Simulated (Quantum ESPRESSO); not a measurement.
# Gd2CCl (R-3m): the C K absorption edge

What does one-electron theory with a core hole give for the C K edge of Gd2CCl (R-3m)?

Program: Quantum ESPRESSO 7.5. Level of theory: X-ray absorption near-edge structure, plane-wave PAW PBEsol, one-electron final states by a Lanczos continued fraction, without spin-orbit coupling. Results are calculated unless marked as measured.

## 1. The starting structure

It takes space group R-3m (No. 166, trigonal). The conventional cell has a = 3.697 Å, b = 3.697 Å, c = 20.573 Å, α = 90.00°, β = 90.00°, γ = 120.00°. Nearest to Gd lie 3 C at 2.50 Å and 3 Cl at 3.02 Å. Nearest to Cl lie 6 Gd at 3.02 Å. Nearest to C lie 6 Gd at 2.50 Å. Farther neighbours and most contacts between anions are not listed.

Coordinates:

```cif
data_structure
_symmetry_space_group_name_H-M 'R-3m:H'
_symmetry_Int_Tables_number 166
_cell_length_a 3.6971
_cell_length_b 3.6971
_cell_length_c 20.5732
_cell_angle_alpha 90.000
_cell_angle_beta 90.000
_cell_angle_gamma 120.000
_cell_volume 243.53
loop_
_atom_site_label
_atom_site_type_symbol
_atom_site_symmetry_multiplicity
_atom_site_Wyckoff_symbol
_atom_site_fract_x
_atom_site_fract_y
_atom_site_fract_z
_atom_site_occupancy
Gd1 Gd 6 c 0.00000 0.00000 0.22949 1
Cl1 Cl 3 a 0.00000 0.00000 0.00000 1
C1 C 3 b 0.33333 0.66667 0.16667 1
```

## 2. Ground state of the crystal

A plain self-consistent run shows whether there is a gap, which decides the set-up of the core-hole run.

File scf.in:

```
&control
   calculation='scf', prefix='x', pseudo_dir='../pp', outdir='tmp', tprnfor=.true.
/
&system
   ibrav=0, nat=4, ntyp=3, nbnd=21
   ecutwfc=45, ecutrho=360
   occupations='smearing', smearing='mv', degauss=0.015
/
&electrons
   conv_thr=4.0e-08, electron_maxstep=120
   mixing_beta=0.5
/
ATOMIC_SPECIES
Gd 1.0 Gd.pbesol-spdn-kjpaw.UPF
Cl 1.0 Cl.pbesol-nl-kjpaw.UPF
C3 1.0 C.pbesol-n-kjpaw.UPF
CELL_PARAMETERS angstrom
  1.84853404 1.06725162 6.85772078
  -1.84853404 1.06725162 6.85772078
  0.00000000 -2.13450325 6.85772078
ATOMIC_POSITIONS crystal
Gd   0.22948593 0.22948593 0.22948593
Gd   0.77051407 0.77051407 0.77051407
Cl   0.00000000 0.00000000 0.00000000
C3   0.50000000 0.50000000 0.50000000
K_POINTS automatic
8 8 8 0 0 0
```

File Gd.pbesol-spdn-kjpaw.ld1.in:

```
&input
   title='Gd', zed=64., rel=1, iswitch=3, dft='PBESOL',
   config='[Xe] 4f7.0 5d1.0 6s1.5 6p0.5'
/
&inputp
   file_pseudopw='Gd.pbesol-spdn-kjpaw.UPF', author='',
   lpaw=.true.,
   pseudotype=3,
   lloc=-1,
   rcloc=2.0,
   which_augfun='PSQ',
   rmatch_augfun_nc=.true.,
   nlcc=.true.,
   new_core_ps=.true.,
   rcore=1.1,
   tm=.true.,
   lgipaw_reconstruction=.true., use_paw_as_gipaw=.true.
/
6
5S  1  0  2.00  0.00  1.30  1.70  0.0
6S  2  0  1.50  0.00  1.30  1.70  0.0
5P  2  1  6.00  0.00  1.30  1.80  0.0
6P  3  1  0.50  0.00  1.30  1.80  0.0
5D  3  2  1.00  0.00  1.30  2.00  0.0
5D  3  2  0.00  2.00  1.30  2.00  0.0
```

File Cl.pbesol-nl-kjpaw.ld1.in:

```
&input
   title='Cl', zed=17., rel=1, iswitch=3, dft='PBESOL',
   config='[Ne] 3s2 3p5 3d-1'
/
&inputp
   file_pseudopw='Cl.pbesol-nl-kjpaw.UPF', author='',
   lpaw=.true.,
   pseudotype=3,
   lloc=2,
   which_augfun='PSQ',
   rmatch_augfun_nc=.true.,
   nlcc=.true.,
   new_core_ps=.true.,
   rcore=1.3,
   tm=.true.,
   lgipaw_reconstruction=.true., use_paw_as_gipaw=.true.
/
5
3S  1  0  2.00  0.00  1.20  1.30  0.0
3S  1  0  0.00  6.20  1.20  1.30  0.0
3P  2  1  5.00  0.00  1.30  1.60  0.0
3P  2  1  0.00  3.20  1.30  1.60  0.0
3D  3  2  0.00  1.50  1.10  1.10  0.0
```

File C.pbesol-n-kjpaw.ld1.in:

```
&input
   title='C', zed=6., rel=1, iswitch=3, dft='PBESOL',
   config='[He] 2s2 2p2'
/
&inputp
   file_pseudopw='C.pbesol-n-kjpaw.UPF', author='',
   lpaw=.true.,
   pseudotype=3,
   lloc=-1,
   rcloc=0.9,
   which_augfun='PSQ',
   rmatch_augfun_nc=.true.,
   nlcc=.true.,
   new_core_ps=.true.,
   rcore=0.7,
   tm=.true.,
   lgipaw_reconstruction=.true., use_paw_as_gipaw=.true.
/
4
2S  1  0  2.00  0.00  1.00  1.20  0.0
2S  1  0  0.00  3.00  1.00  1.20  0.0
2P  2  1  2.00  0.00  0.90  1.40  0.0
2P  2  1  0.00  0.05  0.90  1.40  0.0
```

Launch:

```
OMP_NUM_THREADS=1 mpirun --oversubscribe --bind-to none -np 4 pw.x -nk 4 -in scf.in > scf.out
```

What it wrote:

```text
     [... banner and references ...]
using ibrav=0 with symmetry is DISCOURAGED, use correct ibrav instead

     G-vector sticks info
     --------------------

     Using Slab Decomposition

     bravais-lattice index     =            0
     lattice parameter (alat)  =      13.5724  a.u.
     unit-cell volume          =     547.7999 (a.u.)^3
     number of atoms/cell      =            4
     number of atomic types    =            3
     number of electrons       =        33.00
     number of Kohn-Sham states=           21
     kinetic-energy cutoff     =      45.0000  Ry
     charge density cutoff     =     360.0000  Ry
     scf convergence threshold =      4.0E-08
     mixing beta               =       0.5000
     number of iterations used =            8  plain     mixing
     Exchange-correlation= SLA  PW   PSX  PSC
                           (   1   4  10   8   0   0   0)

     celldm(1)=  13.572449  celldm(2)=   0.000000  celldm(3)=   0.000000
     celldm(4)=   0.000000  celldm(5)=   0.000000  celldm(6)=   0.000000

     crystal axes: (cart. coord. in units of alat)
               a(1) = (   0.257376   0.148596   0.954818 )
               a(2) = (  -0.257376   0.148596   0.954818 )
               a(3) = (   0.000000  -0.297192   0.954818 )

     reciprocal axes: (cart. coord. in units 2 pi/alat)
               b(1) = (  1.942683  1.121608  0.349107 )
               b(2) = ( -1.942683  1.121608  0.349107 )
               b(3) = (  0.000000 -2.243217  0.349107 )

     PseudoPot. #1 for Gd:     Pseudo is Projector augmented-wave + core cor, Zval = 11.0

     PseudoPot. #2 for Cl:     Pseudo is Projector augmented-wave + core cor, Zval =  7.0

     ../pp/C.pbesol-n-kjpaw.UPF
     Pseudo is Projector augmented-wave + core cor, Zval =  4.0
     Shape of augmentation charge: PSQ
     Using radial grid of 1073 points,  4 beta functions with:
                l(1) =   0
                l(2) =   0
                l(3) =   1
                l(4) =   1
     Q(r) pseudized with 0 coefficients

     atomic species   valence    mass     pseudopotential
     Gd               11.00     1.00000     Gd( 1.00)
     Cl                7.00     1.00000     Cl( 1.00)
     C3                4.00     1.00000     C ( 1.00)

     12 Sym. Ops., with inversion, found

   Cartesian axes

     site n.     atom                  positions (alat units)
         1        Gd     tau(   1) = (  -0.0000000  -0.0000000   0.6573517  )
         2        Gd     tau(   2) = (   0.0000000  -0.0000000   2.2071013  )
         3        Cl     tau(   3) = (   0.0000000   0.0000000   0.0000000  )
         4        C3     tau(   4) = (   0.0000000  -0.0000000   1.4322265  )

     number of k points=    65  Marzari-Vanderbilt smearing, width (Ry)=  0.0150
                       cart. coord. in units 2pi/alat
        k(    1) = (   0.0000000   0.0000000   0.0000000), wk =   0.0039062
        k(    2) = (   0.0000000  -0.2804021   0.0436383), wk =   0.0234375
        k(    3) = (   0.0000000  -0.5608042   0.0872767), wk =   0.0234375
        k(    4) = (   0.0000000  -0.8412064   0.1309150), wk =   0.0234375
        k(    5) = (  -0.0000000   1.1216085  -0.1745534), wk =   0.0117188
[...]
k(   63) = (   1.6998475   0.9814074  -0.2181917), wk =   0.0234375
        k(   64) = (   1.6998475   0.7010053  -0.1745534), wk =   0.0234375
        k(   65) = (  -0.0000000   0.0000000  -0.5236602), wk =   0.0039062

     Dense  grid:    63109 G-vectors     FFT dimensions: (  81,  81,  81)

     Smooth grid:    22291 G-vectors     FFT dimensions: (  60,  60,  60)

     Initial potential from superposition of free atoms

     starting charge      32.9569, renormalised to      33.0000
     Starting wfcs are   34 randomized atomic wfcs
     Checking if some PAW data can be deallocated...

     per-process dynamical memory:    89.3 Mb

     Self-consistent Calculation

[...]
k =-0.4857-0.2804 0.1746 (  2808 PWs)   bands (ev):

[...]
k =-0.4857-0.5608 0.2182 (  2797 PWs)   bands (ev):

[...]
k =-0.4857 1.4020-0.0873 (  2792 PWs)   bands (ev):

[...]
k =-0.4857 0.8412 0.0000 (  2781 PWs)   bands (ev):

[...]
k =-0.7285-0.4206 0.2618 (  2792 PWs)   bands (ev):

[...]
k =-0.7285 1.2618 0.0000 (  2782 PWs)   bands (ev):

[...]
k = 0.9713 0.5608-0.3491 (  2766 PWs)   bands (ev):

[...]
k = 0.0000 0.0000 0.1309 (  2817 PWs)   bands (ev):

[...]
k = 0.0000-0.2804 0.1746 (  2814 PWs)   bands (ev):

[...]
k = 0.0000-0.5608 0.2182 (  2799 PWs)   bands (ev):

[...]
k =-0.0000 1.1216-0.0436 (  2779 PWs)   bands (ev):

[...]
k =-0.0000 0.8412 0.0000 (  2803 PWs)   bands (ev):

[...]
k =-0.0000 0.5608 0.0436 (  2815 PWs)   bands (ev):

[...]
k =-0.2428-0.1402 0.2182 (  2812 PWs)   bands (ev):

[...]
k =-0.2428-0.4206 0.2618 (  2809 PWs)   bands (ev):

[...]
k =-0.2428 1.5422-0.0436 (  2796 PWs)   bands (ev):

[...]
k =-0.4857-0.2804 0.3055 (  2809 PWs)   bands (ev):

[...]
k = 1.2142 0.7010-0.3055 (  2796 PWs)   bands (ev):

[...]
k = 1.2142 0.4206-0.2618 (  2789 PWs)   bands (ev):

[...]
k = 1.2142 0.1402-0.2182 (  2777 PWs)   bands (ev):

[...]
k = 1.2142-0.1402-0.1746 (  2778 PWs)   bands (ev):

[...]
k = 0.9713 0.5608-0.2182 (  2781 PWs)   bands (ev):

[...]
k = 0.0000 0.0000 0.2618 (  2818 PWs)   bands (ev):

[...]
k = 0.0000-0.2804 0.3055 (  2807 PWs)   bands (ev):

[...]
k =-0.2428-0.1402 0.3491 (  2803 PWs)   bands (ev):

[...]
k =-0.2428 1.2618 0.1309 (  2781 PWs)   bands (ev):

[...]
k = 1.2142 0.7010-0.1746 (  2789 PWs)   bands (ev):

[...]
k = 0.0000 0.0000 0.3927 (  2791 PWs)   bands (ev):

[...]
k =-0.0000 1.9628 0.0873 (  2794 PWs)   bands (ev):

[...]
k =-0.0000 1.6824 0.1309 (  2788 PWs)   bands (ev):

[...]
k = 1.6998 0.9814-0.2182 (  2799 PWs)   bands (ev):

[...]
12.1829  13.1609  13.2987  13.5385  14.1721

          k = 1.6998 0.7010-0.1746 (  2804 PWs)   bands (ev):

[...]
-6.3907   2.4879   4.6796   5.1750   5.8367   8.6166   9.3850   9.7509
    11.8227  12.5113  13.4480  13.8529  14.7009

          k =-0.0000 0.0000-0.5237 (  2812 PWs)   bands (ev):

   -32.4479 -32.3656 -10.6237 -10.1081  -9.9298  -9.9298  -9.8206  -9.8206
    -6.4594   2.0537   4.9643   6.0578   6.0578   7.7467   9.5060   9.5060
    12.5263  13.1871  13.1871  13.3578  15.2473

     the Fermi energy is    11.4893 ev

!    total energy              =   -1195.03430918 Ry
     total all-electron energy =    -46067.717200 Ry
     estimated scf accuracy    <       0.00000001 Ry
     smearing contrib. (-TS)   =       0.00030458 Ry
     internal energy E=F+TS    =   -1195.03461376 Ry

     The total energy is F=E-TS. E is the sum of the following terms:
     one-electron contribution =     -18.73421683 Ry
     hartree contribution      =      27.17693779 Ry
     xc contribution           =    -136.33566327 Ry
     ewald contribution        =    -158.85547542 Ry
     one-center paw contrib.   =    -908.28619603 Ry

     convergence has been achieved in  13 iterations

     Forces acting on atoms (cartesian axes, Ry/au):

     atom    1 type  1   force =     0.00000000   -0.00000000    0.00192094
     atom    2 type  1   force =    -0.00000000   -0.00000000   -0.00192094
     atom    3 type  2   force =    -0.00000000    0.00000000   -0.00000000
     atom    4 type  3   force =     0.00000000    0.00000000    0.00000000

     Total force =     0.002717     Total SCF correction =     0.000317
     SCF correction compared to forces is large: reduce conv_thr to get better values

     XML data file, charge density, pseudopotentials, collected wavefunctions

=------------------------------------------------------------------------------=
   JOB DONE.
=------------------------------------------------------------------------------=
```

Elapsed: 77 s, on 4 MPI ranks of AMD EPYC 7R43, shared host; peak memory 0.19 GiB.

Absorbing atoms carry a label of their own (element plus a letter or digit), as the spectrum program needs them as separate species.

The mesh shows no gap, so the system is treated as a metal and the core electron is put at the Fermi level (neutral cell).

## 3. Spectrum without a core hole, C atom 4

Without a hole the spectrum is the empty density of states of the right symmetry on the absorber, weighted by matrix elements. It needs only the small cell and serves as the baseline.

The absorber has 6 Gd at 2.50 Å (octahedral, site symmetry -3m).

File xspectra.in:

```
&input_xspectra
   calculation='xanes_dipole', edge='K'
   prefix='x', outdir='tmp', xiabs=3, xe0=11.4893
   xonly_plot=.false., x_save_file='xanes.sav'
   xniter=3000, xcheck_conv=20, xerror=0.005
   xcoordcrys=.false., xepsilon(1)=1, xepsilon(2)=0, xepsilon(3)=0
/
&plot
   xnepoint=413, xemin=-10, xemax=45, terminator=.true., cut_occ_states=.true.
   xgamma=0.4
/
&pseudos
   filecore='../C.wfc'
/
&cut_occ
   cut_desmooth=0.1, cut_stepl=0.05, cut_stepu=0.05, cut_ierror=1e-5
/
9 9 9 0 0 0
```

Launch:

```
OMP_NUM_THREADS=1 mpirun --oversubscribe --bind-to none -np 4 xspectra.x -nk 4 -in xspectra.in > xspectra.out
```

What it wrote:

```text
     [... banner and references ...]
Reading input_file

     calculation: xanes_dipole

     xepsilon  [cartesian coordinates]:   1.000000   0.000000   0.000000

     xonly_plot: FALSE
        => complete calculation: Lanczos + spectrum plot

     filecore (core-wavefunction file): ../C.wfc

     main plot parameters:
        cut_occ_states: TRUE
        gamma_mode:  constant
        -> using xgamma [eV]:  0.40
        xemin [eV]: -10.00
        xemax [eV]:  45.00
        xnepoint:  413
        xe0 [eV]:  11.489300 (energy zero read in input file)

[...]
Results of STEP 1 successfully written in x_save_file
     x_save_file name:
     ->  xanes.sav
     x_save_file version:  2

     ... End STEP 1 ...

     ... Begin STEP 2 ...

     The spectrum is calculated using the following parameters:
        xe0 [eV]:   11.4893
        the occupied states are elimintate from the spectrum
        xemin [eV]: -10.00
        xemax [eV]:  45.00
        xnepoint:  413
        constant broadening parameter [eV]:    0.400
        Core level energy [eV]:  -284.2
         (from electron binding energy of neutral atoms in X-ray data booklet)

     Cross-section successfully written in xanes.dat

     ... End STEP 2 ...

                                END JOB XSpectra
```

Wall time 8.6 min (4 MPI ranks); peak memory 0.15 GiB; 34 min of CPU time.

The C K spectrum, C atom 4, no core hole (energy from the energy zero of the input (xe0, at the border of filled and empty states); intensity scaled to a mean of 1 over the first 20 eV; the points at xe0, where the cut of filled states can leave a spike, are interpolated; polarised curves are means over the symmetry-equivalent atoms):

| E (eV) | isotropic | ε ⊥ c | ε ∥ c |
| --- | --- | --- | --- |
| -2.0 | 0.04 | 0.04 | 0.04 |
| -1.4 | 0.05 | 0.05 | 0.06 |
| -0.8 | 0.08 | 0.07 | 0.08 |
| -0.2 | 0.15 | 0.15 | 0.15 |
| 0.4 | 0.25 | 0.25 | 0.26 |
| 1.0 | 0.29 | 0.28 | 0.32 |
| 1.6 | 0.45 | 0.39 | 0.55 |
| 2.2 | 0.73 | 0.60 | 0.99 |
| 2.8 | 1.01 | 0.83 | 1.38 |
| 3.4 | 1.17 | 1.18 | 1.15 |
| 4.0 | 1.43 | 1.46 | 1.37 |
| 4.6 | 1.35 | 1.39 | 1.27 |
| 5.2 | 1.29 | 1.23 | 1.39 |
| 5.8 | 1.55 | 1.49 | 1.68 |
| 6.4 | 1.86 | 1.86 | 1.85 |
| 7.0 | 1.98 | 1.96 | 2.02 |
| 7.6 | 1.91 | 1.83 | 2.06 |
| 8.2 | 1.27 | 1.18 | 1.46 |
| 8.8 | 0.76 | 0.76 | 0.75 |
| 9.4 | 0.61 | 0.64 | 0.56 |
| 10.0 | 0.76 | 0.76 | 0.78 |
| 10.6 | 1.15 | 1.07 | 1.29 |
| 11.2 | 1.09 | 1.17 | 0.93 |
| 11.8 | 1.13 | 1.36 | 0.66 |
| 12.4 | 1.26 | 1.57 | 0.63 |
| 13.0 | 1.12 | 1.28 | 0.78 |
| 13.6 | 0.97 | 0.95 | 1.00 |
| 14.2 | 1.08 | 0.90 | 1.43 |
| 14.8 | 0.96 | 0.81 | 1.26 |
| 15.4 | 0.82 | 0.74 | 0.98 |
| 16.0 | 0.72 | 0.67 | 0.82 |
| 16.6 | 0.72 | 0.67 | 0.82 |
| 17.2 | 0.74 | 0.73 | 0.75 |
| 17.8 | 0.74 | 0.77 | 0.67 |
| 18.4 | 0.68 | 0.68 | 0.67 |
| 19.0 | 0.71 | 0.73 | 0.67 |
| 19.6 | 0.70 | 0.67 | 0.75 |
| 20.2 | 0.72 | 0.70 | 0.76 |
| 20.8 | 0.70 | 0.72 | 0.65 |
| 21.4 | 0.81 | 0.83 | 0.76 |
| 22.0 | 0.77 | 0.82 | 0.67 |
| 22.6 | 0.84 | 0.88 | 0.76 |
| 23.2 | 1.00 | 1.04 | 0.90 |
| 23.8 | 1.04 | 1.03 | 1.05 |
| 24.4 | 0.96 | 0.94 | 1.01 |
| 25.0 | 0.94 | 0.98 | 0.87 |
| 25.6 | 0.93 | 0.91 | 0.96 |
| 26.2 | 0.85 | 0.81 | 0.94 |
| 26.8 | 0.82 | 0.72 | 1.02 |
| 27.4 | 0.66 | 0.59 | 0.81 |
| 28.0 | 0.62 | 0.59 | 0.69 |
| 28.6 | 0.61 | 0.59 | 0.65 |
| 29.2 | 0.65 | 0.65 | 0.66 |
| 29.8 | 0.65 | 0.65 | 0.65 |
| 30.4 | 0.67 | 0.71 | 0.60 |
| 31.0 | 0.68 | 0.71 | 0.61 |
| 31.6 | 0.67 | 0.70 | 0.60 |

Main maxima below 24 eV (height): 4.2 eV (1.47), 7.2 eV (1.99), 10.7 eV (1.17), 12.3 eV (1.27), 14.3 eV (1.09) and 23.8 eV (1.04). A K edge sees empty p states on the absorber.

## 4. Another broadening

The final state's lifetime shortens with energy, so measured features broaden above the edge; the saved Lanczos coefficients are redrawn with a width that grows.

File xspectra_plot.in:

```
&input_xspectra
   calculation='xanes_dipole', edge='K'
   prefix='x', outdir='tmp', xiabs=3, xe0=11.4893
   xonly_plot=.true., x_save_file='xanes.sav'
   xniter=3000, xcheck_conv=20, xerror=0.005
   xcoordcrys=.false., xepsilon(1)=1, xepsilon(2)=0, xepsilon(3)=0
/
&plot
   xnepoint=413, xemin=-10, xemax=45, terminator=.true., cut_occ_states=.true.
   gamma_mode='variable', gamma_energy(1)=4, gamma_energy(2)=25, gamma_value(1)=0.3, gamma_value(2)=2.5
/
&pseudos
   filecore='../C.wfc'
/
&cut_occ
   cut_desmooth=0.1, cut_stepl=0.05, cut_stepu=0.05, cut_ierror=1e-5
/
9 9 9 0 0 0
```

Launch:

```
OMP_NUM_THREADS=1 xspectra.x -in xspectra_plot.in > xspectra_plot.out
```

What it wrote:

```text
     [... banner and references ...]
Reading input_file
     -------------------------------------------------------------------------

     calculation: xanes_dipole

     xonly_plot: TRUE
        => only the spectrum plot

     main plot parameters:
        cut_occ_states: TRUE
        gamma_mode:  variable
        -> first, constant up to point ( 4.00, 0.30) [eV]
        -> then, linear up to point (25.00, 2.50) [eV]
        -> finally, constant up to xemax
        xemin [eV]: -10.00
        xemax [eV]:  45.00
        xnepoint:  413
[...]
xemin [eV]: -10.00
        xemax [eV]:  45.00
        xnepoint:  413
        energy-dependent broadening parameter:
         -> first, constant up to point ( 4.00, 0.30) [eV]
         -> then, linear up to point (25.00, 2.50) [eV]
         -> finally, constant up to xemax
        Core level energy [eV]:  -284.2
         (from electron binding energy of neutral atoms in X-ray data booklet)

     Cross-section successfully written in xanes.dat

     -------------------------------------------------------------------------
                                END JOB XSpectra
     -------------------------------------------------------------------------
[key lines of the parts left out:]
Fermi level [eV]:  11.8399
```

Run time: 23 s. Hardware: 1 MPI rank; peak memory 0.08 GiB.

With a Lorentzian half width 0.3 eV up to 4 eV, rising linearly to 2.5 eV at 25 eV, the maxima are 2.7 eV (1.06), 4.2 eV (1.54), 7.0 eV (1.84), 12.2 eV (1.08) and 23.8 eV (0.82).

## 5. Supercell without a hole, the energy reference

The photon energy needs a difference of total energies, so the cell and mesh of the coming hole run are first run without a hole.

File scf.in:

```
&control
   calculation='scf', prefix='x', pseudo_dir='../pp', outdir='tmp', tprnfor=.true.
/
&system
   ibrav=0, nat=12, ntyp=3, nbnd=61
   ecutwfc=45, ecutrho=360
   occupations='smearing', smearing='mv', degauss=0.015
/
&electrons
   conv_thr=1.2e-07, electron_maxstep=120
   mixing_beta=0.5
/
ATOMIC_SPECIES
Gd 1.0 Gd.pbesol-spdn-kjpaw.UPF
Cl 1.0 Cl.pbesol-nl-kjpaw.UPF
C 1.0 C.pbesol-n-kjpaw.UPF
CELL_PARAMETERS angstrom
  0.00000000 6.40350975 0.00000000
  5.54560211 3.20175487 0.00000000
  -1.84853404 -1.06725162 -6.85772078
ATOMIC_POSITIONS crystal
Gd   0.00000000 0.77051407 0.31154221
Gd   0.33333333 0.10384740 0.31154221
Gd   0.66666667 0.43718074 0.31154221
Gd   0.00000000 0.22948593 0.68845779
Gd   0.33333333 0.56281926 0.68845779
Gd   0.66666667 0.89615260 0.68845779
Cl   0.00000000 0.00000000 0.00000000
Cl   0.33333333 0.33333333 0.00000000
Cl   0.66666667 0.66666667 0.00000000
C    0.00000000 0.50000000 0.50000000
C    0.33333333 0.83333333 0.50000000
C    0.66666667 0.16666667 0.50000000
K_POINTS automatic
5 5 4 0 0 0
```

Launch:

```
OMP_NUM_THREADS=1 mpirun --oversubscribe --bind-to none -np 4 pw.x -nk 4 -in scf.in > scf.out
```

What it wrote:

```text
     [... banner and references ...]
[banner, memory and clock lines left out]
Found identity + (  0.3333  0.3333  0.0000) symmetry
     This is a supercell, fractional translations are disabled
     using ibrav=0 with symmetry is DISCOURAGED, use correct ibrav instead

     G-vector sticks info

     bravais-lattice index     =            0
     lattice parameter (alat)  =      12.1009  a.u.
     unit-cell volume          =    1643.3996 (a.u.)^3
[...]
atom    3 type  1   force =     0.00000514    0.00001166    0.00101762
[...]
atom   11 type  3   force =     0.00000085   -0.00000147   -0.00000000
     atom   12 type  3   force =    -0.00000085    0.00000147    0.00000000

     Total force =     0.002490     Total SCF correction =     0.000962
     SCF correction compared to forces is large: reduce conv_thr to get better values

     XML data file, charge density, pseudopotentials, collected wavefunctions
[key lines of the parts left out:]
!    total energy              =   -3585.10169229 Ry
the Fermi energy is    11.5189 ev
convergence has been achieved in  14 iterations
```

Elapsed: 2.7 min, on 4 MPI ranks; peak memory 0.43 GiB.

Reference energy: -1880349.653 eV with the cores included.

[end of part 1 of 4]

[Banner, clock and machine lines of the logs are left out without a mark of their own.]

[Logs are printed without paths, hosts, clocks, repeated set-up lines and the standing remarks that a program may print on its own settings, such as how far it seeks lower states.]

[Hosts, paths, dates, database ids (printed as entryN), source tags and the programs' standing remarks are cut or masked in the printed files.]

[Lists of maxima count a maximum above −3 eV only where it reaches 4 % of the highest in the window and stands out from its surroundings by 2 % of it (1.5 % where it reaches 55 %); shoulders and weaker maxima are passed over, and of the rest the first, up to two pre-edge ones and the few strongest are named.]
